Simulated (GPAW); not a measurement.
Computed results, one entry a study.

```
! title: STM contrast on 2H-CrSTe monolayer
! method: GPAW, PAW setups; slab in vacuum (and 1 further level or step)
! program: GPAW 26.7.0
! settings of one run: mode pw, cutoff 400 eV, PBE, k mesh (9, 9), fermi-dirac smearing, smearing width 0.05 eV, nbands 160, dipole on, probe 4.8 Å, height 3.5 Å, vac 7 Å, STM (-2, -1, 1.5) V
! cost: 2 runs, 3.5 min in all on 1 thread of Arm Neoverse V2, shared host (the runs of this entry)
! notes: This run has no spin polarisation, although Cr can carry a moment. The images are of Tersoff-Hamann type: an s-wave tip, no tip-sample forces, heights closer than in a microscope. The relaxation of atoms and cell ran in a fully periodic cell without the dipole layer, so the atoms of this polar layer felt a small spurious field. The runs had no spin polarisation, so a magnetic state, which thin layers of d-metal atoms can have, wasn’t tested. The layer’s cell and atoms come from the relaxation; spin-orbit coupling and temperature are left out.
! work function, upper and lower face: 5.640 and 4.063 eV
! dipole along the normal: -0.0808 e Å
! corrugation at -2 V: 0.289 Å
! corrugation at -1 V: 0.205 Å
! corrugation at 1.5 V: 0.0907 Å
CELL_PARAMETERS angstrom
3.26957 0.00000 0.00000
-1.63478 2.83153 0.00000
0.00000 0.00000 17.17630
ATOMIC_POSITIONS crystal
Te 0.33333 0.66666 0.40754
Cr 0.00000 0.00000 0.51309
S 0.33333 0.66666 0.59246
```

[Logs are printed without paths, hosts, clocks, repeated set-up lines and the standing remarks that a program may print on its own settings, such as how far it seeks lower states.]

[Hosts, paths, dates, database ids (printed as entryN), source tags and the programs' standing remarks are cut or masked in the printed files.]
